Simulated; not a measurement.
# λ, α²F and ρ(T) of Au-Ag-Ag-Au stack of (111) layers, part 2 of 4

The plan: relax Au-Ag-Ag-Au stack of (111) layers, check its phonons, and, if the lattice is stable, compute its Eliashberg function and ρ(T).

DFT PBEsol, scalar-relativistic, plane waves, PAW; PAW set soft_1.

So far: The starting structure; Relaxing cell and atoms; Tight relaxation.

### Step 4. Lattice stability: q 2×2×1, k 6×6×1

Before any scattering is computed, the phonons show whether the structure is a minimum.

input.yaml

```yaml
crystal:
  lattice:
    - [2.8016228175, -2.7965e-06, 0.0]
    - [-1.4008089869, 2.42627793, 0.0]
    - [0.0, 0.0, 37.9681770654]
  atoms:
    - { symbol: Au, position: [0.0, 0.0, 0.1431393384] }
    - { symbol: Ag, position: [0.3333333333, 0.6666666667, 0.2071352857] }
    - { symbol: Ag, position: [0.6666666667, 0.3333333333, 0.2691606916] }
    - { symbol: Au, position: [0.0, 0.0, 0.3331566389] }
  periodic: [true, true, false]
kpoints:
  mp_grid: { grid: [6, 6, 1] }
hamiltonian:
  xc: pbesol
  pseudopotentials: { kind: paw, paw: { folder: soft_1 }, xc_functional: pbe }
scf:
  occupations: { method: methfessel_paxton, width: 0.2 }
output:
  eigenvalues: true
phonons:
  method: dfpt
  qmesh: [2, 2, 1]
  temperatures: { t_max: 1000, t_step: 50 }
  qpath:
    path:
      - [0.0, 0.0, 0.0]
      - [0.5, 0.0, 0.0]
      - [0.33333333, 0.33333333, 0.0]
      - [0.0, 0.0, 0.0]
    npoints: 10
```

The run is started by

```console
> dft run input.yaml --threads 4 --pin off --max-ram 12288MiB --backend cpu --events-out ev --progress --plain --runs-dir out
```

Numbers of over 12 decimals in the logs are rounded to 6 here.

What it wrote:

```text
Warning: crystal.symmetry: narrowed to the stabiliser of the run's FFT grids — unitary ops 12 → 6. A phonons.method: dfpt run fills in the rows of the dynamical matrix that it does not solve by its symmetry operations, which is exact only for operations that map its FFT grids onto themselves: filled in by any other, the frequencies could depend on the order in which like atoms are typed, or, by more than the grids' own error, on where the crystal sits among the grids' points. Excluded: 6 operations. The run can therefore solve more perturbations, solve them on more k-points, or both, and cost more. [rest of the remark cut]
[...]
Crystal: 4 atoms, lattice volume = 258.089 Å³
Basis set: ecut = 420 eV, 5119 PW (Γ), exchange–correlation on 40×40×512 points (8 copies of the dense FFT grid, shifted against one another)
Bands: 46, of which v1, the nominal top of the filled ones, is band 38 counted from 1 (37 counted from 0)
Symmetry: 12 space group operations
k-points: 7 of 36 (irreducible under 6 space group operations, time reversal used)
[...]
SCF iter   1: F=—  HF=-41062.984744 eV  |F-HF|=—  |Δ(HF+E_count)|=         —  Δρ=4.17e-2  dr2=5.06e0  ethr=3.10e-3  ⟨swp⟩=16.0  Hψ=2326  notcnv=0  defer=3
[...]
SCF iter  14: F=-41061.572177 eV  HF=-41061.572177 eV  |F-HF|=3.49e-10  |Δ(HF+E_count)|=  5.82e-10  S|Δr|=    0.00e0  Δρ=2.83e-8  dr2=2.98e-12  ethr=1.00e-12  ⟨swp⟩=25.6  Hψ=2759  notcnv=0
SCF 1 converged in 14 iterations: F = -41061.572177 eV  dr2 = 2.98e-12
[...]
phonons: the bands overlap, so this run is a metal and interpolates without the dipole-dipole term. If the crystal is really an insulator or semiconductor, its LO-TO splitting is missing
NSCF: frozen V_eff on 7 k-points
WARN: eigensolver did not converge (k=5): 1 band(s) unlocked after 2 eigensolves, warm-restarted (20 sweeps on the last) at ethr=3.89e-12 eV (storage-precision floor; scheduled 1.00e-12 eV) (lowest unlocked band 45, counted from 0; max residual 7.41e-5 eV among the unlocked bands, 7.41e-5 eV over every band; other slots of this pass that fall short are told together in one closing line; warning suppressed until the next SCF loop or pass starts)
[...]
DFPT response loops at q = (0, 0, 0) (fractional): preconditioner auto → none (partly filled bands, converged f_vac=0.710); β = 0.50; Anderson in place of MSR1
[...]
SCF converged after 14 iterations
Stability not checked: this state was not tested for a lower state beside it, because cold or Methfessel-Paxton smearing, or corrected tetrahedra, fill the levels in a way that the test cannot read (fill_not_monotonic; see scf.lower_state_search)
Free energy (F): -41061.572177 eV
[...]
Internal energy: -41061.547186 eV  (E = F + TS)
E sigma→0 (E₀):  -41061.565929 eV
Entropy (-TS):   -0.024991 eV (-6.248 meV/atom)
Fermi energy:    -5.361771 eV
[...]
--- Band table (eV; the first three rows and the last of 7) ---
  k-point 0: bands = [... 34 lower, -8.7284, -7.8920, -7.8920, -7.8230, -7.8230, -6.7361, -5.5563, -0.8090 (-0.8098°), ... 4 higher]
  k-point 1: bands = [... 34 lower, -8.7357, -8.6748, -7.9812, -7.8843, -7.7859, -5.4786, -3.7569, -0.2980 (-0.2984°), ... 4 higher]
  k-point 2: bands = [... 34 lower, -8.1603, -8.0167, -7.8308, -7.8003, -6.3831, -3.6282, -0.8208, 1.3303 (1.3303°), ... 4 higher]
  k-point 6: bands = [... 34 lower, -8.1665, -7.9903, -2.3813, -1.7872, -1.2488, -1.2488, -0.1875, -0.1875, ... 4 higher]
  ° read free of the cell's end (the report's vacuum.weakly_bound_levels)
--- Phonons (Γ-DFPT): 8 representative perturbations + reference (Σ response iterations 68) ---
  ASR residual: 2.132e-5 → 0.000e0 eV/Å²; symmetrization residual: 1.288e-5 eV/Å²
  The last average, over the group as it would stand without the narrowing to the FFT grids, took up to 3.089e-8 eV/Å² of the zone centre's force constants
  ASR residual per site (eV/Å²): 2.13e-5 1.64e-5 1.64e-5 2.13e-5
  Γ frequencies (cm⁻¹): 0.00 0.00 0.00 15.42 15.42 40.47 40.47 48.43 65.22 65.22 106.82 167.82
--- Phonons (arbitrary-q DFPT): 2 irreducible q on the 2×2×1 mesh ---
  q = [0.0000, 0.0000, 0.0000] (star 1, of the zone-centre solve; hermiticity 3.83e-6, symmetrization 1.80e-10, taken by the last average 4.60e-9): -0.00 -0.00 0.00 15.42 15.42 40.47 40.47 48.43 65.22 65.22 106.82 167.82
  q = [0.0000, -0.5000, 0.0000] (star 3, 12 solved perturbations in 156 linear systems a pass and spin channel, the states on 13 of 36 k-point pairs; hermiticity 1.52e-6, symmetrization 8.08e-14, taken by the last average 1.10e-8): 58.40 60.44 79.74 79.91 93.93 99.53 105.35 114.59 154.81 157.29 187.40 195.02
  sum rule: each row above includes the acoustic sum rule's correction from the zone centre's row sums; it moved no ω² by more than (0.20 cm⁻¹)²
  mesh force constants: q→R imaginary residual 1.17e-17; ASR residual 2.132e-5 → 0.000e0 eV/Å²; symmetrization residual 6.217e-15 eV/Å²
  interpolated dispersion: 31 rows × 12 modes
  density of states and harmonic sums: on the 26×26×1 q-mesh, interpolated from the force constants of a 2×2×1 supercell (no non-analytic term)
  largest difference from the sums on the solved wave vectors: F 9.49e-2 eV, S 1.57e-4 and C_V 6.20e-5 eV/K
  zero-point energy: 0.077372 eV/cell   skipped modes (ω ≤ 0): 6, of them read as no rigid motion or as one in doubt: 3 (2.663e-2 modes/cell left out, lowest -9.11 cm⁻¹)   left out of the sums: 2.59e-3 of the cell's modes: C_V's classical limit lies that fraction below 3 k_B per atom; for a crystal, a wire or a layer, F and S can be off by more, and a phonons.interpolated_qmesh denser along its periods is the remedy for the sampling
```

Run time: 1.9 min. Hardware: 4 threads of Arm Neoverse V2, shared host; peak memory 2.2 GiB; 7.2 min of CPU time.

This step gave:

```yaml
zero_point_energy: 0.07737 eV/cell
share_of_imaginary_modes_in_the_plain_interpolation_between_solved_wavevectors: 0.0023
highest_frequency_solved_or_plainly_interpolated: 195.0 cm⁻¹
```

Solved on the 2×2×1 mesh alone; all other wavevectors are interpolated. The phonon branches at the labelled points (cm⁻¹):

| point | branch 1 | branch 2 | branch 3 | branch 4 | branch 9 | branch 10 | branch 11 | branch 12 |
| --- | --- | --- | --- | --- | --- | --- | --- | --- |
| Γ | 0 | 0 | 0 | 15 | 65 | 65 | 107 | 168 |
| halfway | 33 | 51 | 57 | 58 | 114 | 131 | 145 | 156 |
| M | 58 | 60 | 80 | 80 | 155 | 157 | 187 | 195 |
| halfway | 60 | 61 | 88 | 97 | 149 | 151 | 180 | 187 |
| K | 61 | 62 | 95 | 95 | 155 | 165 | 165 | 166 |
| halfway | 38 | 53 | 72 | 72 | 122 | 139 | 151 | 156 |
| Γ | 0 | 0 | 0 | 15 | 65 | 65 | 107 | 168 |

Among the solved wavevectors the lowest mode, translations apart, is 15.4 cm⁻¹, so these are real on this k mesh.

### Step 5. Coupling and resistivity: q 2×2×1, k 6×6×1, scattering 12×12×1

A first run on coarse meshes.

Changes to input.yaml since step 4:

```diff
@@ -31 +31,6 @@
     npoints: 10
+  electrical_resistivity:
+    mesh: [12, 12, 1]
+    temperatures: [20.0, 50.0, 77.0, 100.0, 150.0, 200.0, 300.0, 400.0, 600.0, 800.0]
+  superconductivity: { mesh: [12, 12, 1], eliashberg_equations: false }
+  electron_occupations: "off"
```

What it wrote:

```text
[the first part of the log is left out]
  E_hartree    = 247234.403463
  E_xc         = -743.472264
  E_vxc        = -922.685379  (∫ρ·V_xc dr)
  E_paw        = -26956.189538  (= ΣΔE_a)
  E_vpaw       = -1796.105060  (= ΣTr[D̂ρ^β])
  E_aug_tail   = 0.003938  (compensation charges beyond the density's cutoff)
  E_ewald      = 233888.887216
  E_core_change = 1.264534  (= ΣΔE_core)
  E_smearing   = -0.024991  (= −TS)
  E_closure    = 0.000000  (closes the sum)
  Σ components = -41061.572177   (vs F -41061.572177, Δ=0.00e0)
--- Band table (eV; the first three rows and the last of 7) ---
  k-point 0: bands = ["-110.9688", "-110.9688", "-97.3699", "-97.3597", "-62.2291", "-62.2291", "-62.2291", "-62.2291", "-62.1371", "-62.1371", "-60.8816", "-60.7893", "-60.7893", "-60.7852", "-60.7761", "-60.7761", "-14.0992", "-13.8310", "-12.6443", "-12.2081", "-10.5326", "-10.3423", "-10.2888", "-10.2888", "-10.2036", "-10.2036", "-9.9624", "-9.9624", "-9.9145", "-9.9145", "-9.2085", "-9.0882", "-9.0882", "-8.7284", "-8.7284", "-7.8920", "-7.8920", "-7.8230", "-7.8230", "-6.7361", "-5.5563", "-0.8090 (-0.8098°)", "-0.2189 (-0.2401°)", "0.3189", "0.8751", "1.3131"]
  k-point 1: bands = ["-110.9656", "-110.9656", "-97.3647", "-97.3557", "-62.2892", "-62.2892", "-62.2442", "-62.2442", "-62.1298", "-62.1297", "-60.8739", "-60.8370", "-60.8184", "-60.8017", "-60.7863", "-60.7827", "-13.2356", "-12.9603", "-11.9362", "-11.6646", "-10.7644", "-10.5822", "-10.5172", "-10.2604", "-10.2092", "-10.0140", "-9.9692", "-9.8546", "-9.8458", "-9.5057", "-9.3525", "-9.2309", "-9.0854", "-8.8240", "-8.7357", "-8.6748", "-7.9812", "-7.8843", "-7.7859", "-5.4786", "-3.7569", "-0.2980 (-0.2984°)", "0.4853 (0.4651°)", "1.0060", "1.5639", "2.0439"]
  k-point 2: bands = ["-110.9593", "-110.9593", "-97.3541", "-97.3482", "-62.4080", "-62.4080", "-62.2742", "-62.2742", "-62.1151", "-62.1150", "-60.9275", "-60.9175", "-60.8387", "-60.8262", "-60.8070", "-60.7866", "-12.1871", "-12.0786", "-11.8165", "-11.5818", "-11.5033", "-10.9444", "-10.5210", "-10.1978", "-9.8334", "-9.8277", "-9.3416", "-9.1771", "-9.0238", "-8.7955", "-8.6565", "-8.6272", "-8.5157", "-8.2168", "-8.1603", "-8.0167", "-7.8308", "-7.8003", "-6.3831", "-3.6282", "-0.8208", "1.3303 (1.3303°)", "2.0919 (2.0917°)", "2.5127 (2.5027°)", "2.9660", "3.1042"]
  k-point 6: bands = ["-110.9545", "-110.9545", "-97.3443", "-97.3443", "-62.3972", "-62.3972", "-62.3967", "-62.3967", "-62.1040", "-62.1040", "-60.9220", "-60.9159", "-60.9159", "-60.8960", "-60.8032", "-60.8032", "-11.2067", "-11.1911", "-11.1911", "-10.8684", "-10.8684", "-10.6343", "-10.6230", "-10.2123", "-10.2123", "-9.8056", "-9.8056", "-9.7557", "-9.7557", "-9.3817", "-9.0778", "-9.0778", "-8.3537", "-8.3537", "-8.1665", "-7.9903", "-2.3813", "-1.7872", "-1.2488", "-1.2488", "-0.1875", "-0.1875", "0.0706", "1.4053", "1.4053", "1.7466"]
  ° read free of the cell's end (the report's vacuum.weakly_bound_levels)
--- Phonons (Γ-DFPT): 8 representative perturbations + reference (Σ response iterations 68) ---
  ASR residual: 6.931e-6 → 0.000e0 eV/Å²; symmetrization residual: 1.356e-7 eV/Å²
  The last average, over the group as it would stand without the narrowing to the FFT grids, took up to 9.761e-9 eV/Å² of the zone centre's force constants
  ASR residual per site (eV/Å²): 6.93e-6 4.34e-6 3.71e-6 6.93e-6
  Γ frequencies (cm⁻¹): 0.00 0.00 0.00 15.42 15.42 40.47 40.47 48.43 65.22 65.22 106.82 167.82
--- Phonons (arbitrary-q DFPT): 2 irreducible q on the 2×2×1 mesh ---
  q = [0.0000, 0.0000, 0.0000] (star 1, of the zone-centre solve; hermiticity 4.03e-8, symmetrization 5.41e-11, taken by the last average 1.45e-9): -0.00 -0.00 0.00 15.42 15.42 40.47 40.47 48.43 65.22 65.22 106.82 167.82
  q = [0.0000, -0.5000, 0.0000] (star 3, 12 solved perturbations in 156 linear systems a pass and spin channel, the states on 13 of 36 k-point pairs; hermiticity 2.07e-8, symmetrization 5.69e-14, taken by the last average 6.13e-10): 58.40 60.44 79.74 79.91 93.93 99.53 105.35 114.59 154.81 157.29 187.40 195.02
  sum rule: each row above includes the acoustic sum rule's correction from the zone centre's row sums; it moved no ω² by more than (0.10 cm⁻¹)²
  mesh force constants: q→R imaginary residual 1.17e-17; ASR residual 6.931e-6 → 0.000e0 eV/Å²; symmetrization residual 7.105e-15 eV/Å²
  interpolated dispersion: 31 rows × 12 modes
  density of states and harmonic sums: on the 26×26×1 q-mesh, interpolated from the force constants of a 2×2×1 supercell (no non-analytic term)
  largest difference from the sums on the solved wave vectors: F 9.49e-2 eV, S 1.57e-4 and C_V 6.20e-5 eV/K
  zero-point energy: 0.077372 eV/cell   skipped modes (ω ≤ 0): 6, of them read as no rigid motion or as one in doubt: 3 (2.663e-2 modes/cell left out, lowest -9.11 cm⁻¹)   left out of the sums: 2.59e-3 of the cell's modes: C_V's classical limit lies that fraction below 3 k_B per atom; for a crystal, a wire or a layer, F and S can be off by more, and a phonons.interpolated_qmesh denser along its periods is the remedy for the sampling
Error: electrical resistivity: the mode of lowest frequency at the wavevector [0.0000, 0.0833, 0.0000] is imaginary, -6.48 cm⁻¹ (written negative): every mode at the wavevectors of the force constants' own supercell is real, and this one is interpolated between them; take force constants of more repeats (phonons.supercell, under dfpt phonons.qmesh), or, with a block electrical_resistivity or superconductivity, name a file of force constants under which the crystal is stable (phonons.electron_phonon_force_constants)
The harmonic force constants that this run solved are whole in <dir>
```

Run time: 2.2 min. Hardware: 4 threads; peak memory 2.3 GiB.

The run ended with an error.

The program's message: “electrical resistivity: the mode of lowest frequency at the wavevector [0.0000, 0.0833, 0.0000] is imaginary, -6.48 cm⁻¹ (written negative): every mode at the wavevectors of the force constants' own s …”

The run stops because a mode is imaginary on the scattering mesh, where no scattering rate is defined; denser k meshes, other smearings and, between solved wavevectors, finer q meshes show whether the instability is real.

(Continued in part 3 of 4.)

[Logs are printed without paths, hosts, clocks, repeated set-up lines and the standing remarks that a program may print on its own settings, such as how far it seeks lower states.]

[Hosts, paths, dates, database ids (printed as entryN), source tags and the programs' standing remarks are cut or masked in the printed files.]
